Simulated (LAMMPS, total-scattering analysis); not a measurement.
# Volume, density and energy of an 80 SiO₂ – 13 K₂O – 7 TiO₂ glass interpolated from three neighbouring glasses

I have simulated three potassium titanosilicate glasses and want a fourth between them, 80 SiO₂ – 13 K₂O – 7 TiO₂ (mol %), at 300 K. Before trusting its run, I want to know what volume, density and energy its neighbours imply, and whether they reveal an interaction between the components.

## The law and its assumptions

I use the atom fraction of potassium, $x$, as coordinate. Along a straight line in composition every other atom fraction is linear in $x$. If each component also brings a constant partial volume and energy, the volume $V$ and energy $U$ per atom are linear in $x$. This is a real assumption here: potassium partly fills voids in the silica network, and titanium can change its oxygen coordination as alkali is added.

A regular solution keeps the mixing random but lets the energy depend on pairs of neighbours. The energy is then quadratic in the atom fractions, and so quadratic in $x$:

$$U(x)=A+Bx+\Omega x(1-x),\qquad \frac{d^2U}{dx^2}=-2\Omega .$$

Three points fix this parabola, so I need no end members. With $Y$ standing for $U$ or $V$,

$$Y(x)=Y_{lin}(x)+c\,(x-x_1)(x-x_3),$$

$$c=\frac{\dfrac{Y_3-Y_2}{x_3-x_2}-\dfrac{Y_2-Y_1}{x_2-x_1}}{x_3-x_1}.$$

Here $Y_{lin}$ is the straight line through the outer members. The second divided difference $c$ is half the second derivative, so $c_U=-\Omega$. For the volume the parabola is only an analogy, since the pair argument concerns energy.

| quantity | symbol | value | unit | origin |
| --- | --- | --- | --- | --- |
| atom fraction of K in 95 SiO₂ – 3 K₂O – 2 TiO₂ (mol %) | $x_1$ | 0.02 | – | from the composition of the cell |
| volume an atom of member 1 | $V_1$ | 14.36 | Å³ | computed [1] |
| mean potential energy an atom of member 1 | $U_1$ | −17.2488 | eV | computed [1] |
| atom fraction of K in 75 SiO₂ – 16 K₂O – 9 TiO₂ (mol %) | $x_2$ | 0.1067 | – | from the composition of the cell |
| volume an atom of member 2 | $V_2$ | 15.31 | Å³ | computed [1] |
| mean potential energy an atom of member 2 | $U_2$ | −15.2245 | eV | computed [1] |
| atom fraction of K in 67 SiO₂ – 21 K₂O – 12 TiO₂ (mol %) | $x_3$ | 0.14 | – | from the composition of the cell |
| volume an atom of member 3 | $V_3$ | 15.58 | Å³ | computed [1] |
| mean potential energy an atom of member 3 | $U_3$ | −14.4313 | eV | computed [1] |
| atom fraction of K in the fourth member | $x$ | 0.08667 | – | from the composition of the cell |
| mean atomic mass of the fourth member | $\bar M$ | 21.97 | u | tabulated atomic masses |

[1] Computed: LAMMPS, classical molecular dynamics, Morse and Coulomb pair potential with partial charges (Pedone and co-workers, 2006).

The energies are counted from separated ions carrying the potential's partial charges, so they are not cohesive energies. Only their differences along the series matter here.

## Volume and density

The straight line gives

$$V_{lin}=14.36+(15.58-14.36)\,\frac{0.08667-0.02000}{0.1400-0.02000}=15.04\ \text{Å}^3 .$$

The middle glass supplies the curvature:

$$c_V=\frac{\dfrac{15.58-15.31}{0.1400-0.1067}-\dfrac{15.31-14.36}{0.1067-0.02000}}{0.1400-0.02000}=-23.7\ \text{Å}^3 .$$

The parabola therefore lies slightly above the line:

$$V_{par}=15.04+(-23.7)(0.08667-0.02000)(0.08667-0.1400)=15.12\ \text{Å}^3 .$$

Density is mean mass over volume and is not itself additive, so I form it last. With $1\ \text{u/Å}^3=1.66054\ \text{g/cm}^3$,

$$\rho=\frac{21.97\times1.66054}{15.12}=2.413\ \text{g/cm}^3 .$$

## Energy and interaction

The straight line gives

$$U_{lin}=-17.2488+(-14.4313+17.2488)\,\frac{0.08667-0.02000}{0.1400-0.02000}=-15.6834\ \text{eV}.$$

The curvature is

$$c_U=\frac{\dfrac{-14.4313+15.2245}{0.1400-0.1067}-\dfrac{-15.2245+17.2488}{0.1067-0.02000}}{0.1400-0.02000}=3.93\ \text{eV},$$

so formally $\Omega=-3.93$ eV. This looks large because the series covers only 0.12 in $x$. With the two outer glasses taken as the components, the coefficient is multiplied by $0.12^2$ and becomes about −0.06 eV.

At the fourth composition the departure from the line is

$$\Delta U=1000\times3.93\,(0.08667-0.02000)(0.08667-0.1400)=-14.0\ \text{meV/atom},$$

to be added to $U_{lin}$ for the predicted energy. The parabola thus lies slightly below the line.

| step | symbol | value | unit |
| --- | --- | --- | --- |
| volume by the straight line through the outer members | $V_{lin}$ | 15.04 | Å³ |
| curvature of the volume | $c_V$ | −23.7 | Å³ |
| volume by the parabola | $V_{par}$ | 15.12 | Å³ |
| density from it | $\rho$ | 2.413 | g/cm³ |
| energy by the straight line | $U_{lin}$ | −15.6834 | eV |
| curvature of the energy, equal to −Ω for an atom-fraction scale | $c_U$ | 3.93 | eV |
| energy of the fourth member over the straight line, predicted | $\Delta U$ | −14.0 | meV/atom |

| quantity | estimate | reference | unit | estimate less reference |
| --- | --- | --- | --- | --- |
| volume, straight line | 15.04 | 15.31 (a) | Å³ | −0.27 (−1.8 %) |
| volume, parabola | 15.12 | 15.31 (a) | Å³ | −0.19 (−1.2 %) |
| density | 2.413 | 2.383 (a) | g/cm³ | +0.030 (+1.3 %) |
| energy over the straight line | −14.0 | −5.60 (a) | meV/atom | −8.40 |

(a) Full calculation, as in [1].

## What the comparison can decide

The reference is a run of the fourth glass with the same classical potential; in the last row it is the energy of that run less the same $U_{lin}$. It tests the interpolation, not the potential against real glass.

Each glass is one quench of some hundreds of atoms, and such samples differ by about a per cent in volume. The parabola multiplies an error in $V_2$ by about 1.2, and the reference has its own scatter. The parabola's miss of 1.2 % therefore lies within the expected scatter. The straight line's 1.8 % is somewhat larger, but too small to reject additive volumes on single samples. Nor is the curvature established: a one per cent change in $V_2$ shifts $c_V$ by about 50 Å³, twice its value. The density repeats the volume test, because the mass is known.

For the energy, the straight line misses by 5.60 meV per atom and the parabola by 8.40, so the regular-solution term brings no improvement. Samples scatter by some meV per atom, and the derivative of $\Omega$ with respect to $U_2$ is about 350. An error of 5 meV in $U_2$ thus moves $\Omega$ by nearly 2 eV. Even the rounding of $x_2$ moves it by about 0.3 eV.

There is also a bias, because the glasses do not lie exactly on one line. At 13 mol % K₂O the line through the outer members requires about 7.6 mol % TiO₂, and the fourth glass has 7. The middle glass should have about 9.2 and has 9. Both hold a little silica in place of titania.

I can argue the size of the effect. Silicon and titanium carry equal charges in this potential, but Ti–O bonds are longer by a tenth to a fifth. Replacing Ti by Si should then lower the energy by roughly 5 to 10 eV per formula unit. That is 10 to 20 meV per atom for the fourth glass and 4 to 7 for the middle one, both downwards. The bias is as large as the sag I was trying to interpret.

So the interaction is at most a few eV on the $x$ scale, and its sign is not settled. I draw no conclusion about ordering or demixing.

## Using the numbers

I would use $V_{par}$ to set the starting box of a new simulation. An error of one or two per cent does no harm there, since the box relaxes at constant pressure. The density will also serve for a first estimate of the mass of a cast piece if 2 % is tolerable and the potential has been checked against measured densities. I would not infer composition from it: mass and volume per atom rise together along the series, so density responds only weakly.

To fix $\Omega$ within about half an eV, $U_2$ must be good to between 1 and 2 meV per atom. That calls for about ten quenches per composition, in cells large enough for the atom counts to lie on the line.

Measured cost of this study's runs, whether or not they are used above (LAMMPS, 600 atoms), all on 1 thread of AMD EPYC 9R45 (Zen 5), shared host:

| run | formula | wall time |
| --- | --- | --- |
| dynamics of 20875 steps in all | K6Ti2Si95O197 | 59 s |
| dynamics of 20885 steps in all | K26Ti7Si80O187 | 46 s |
| dynamics of 20894 steps in all | K32Ti9Si75O184 | 47 s |
| dynamics of 20869 steps in all | K42Ti12Si67O179 | 47 s |
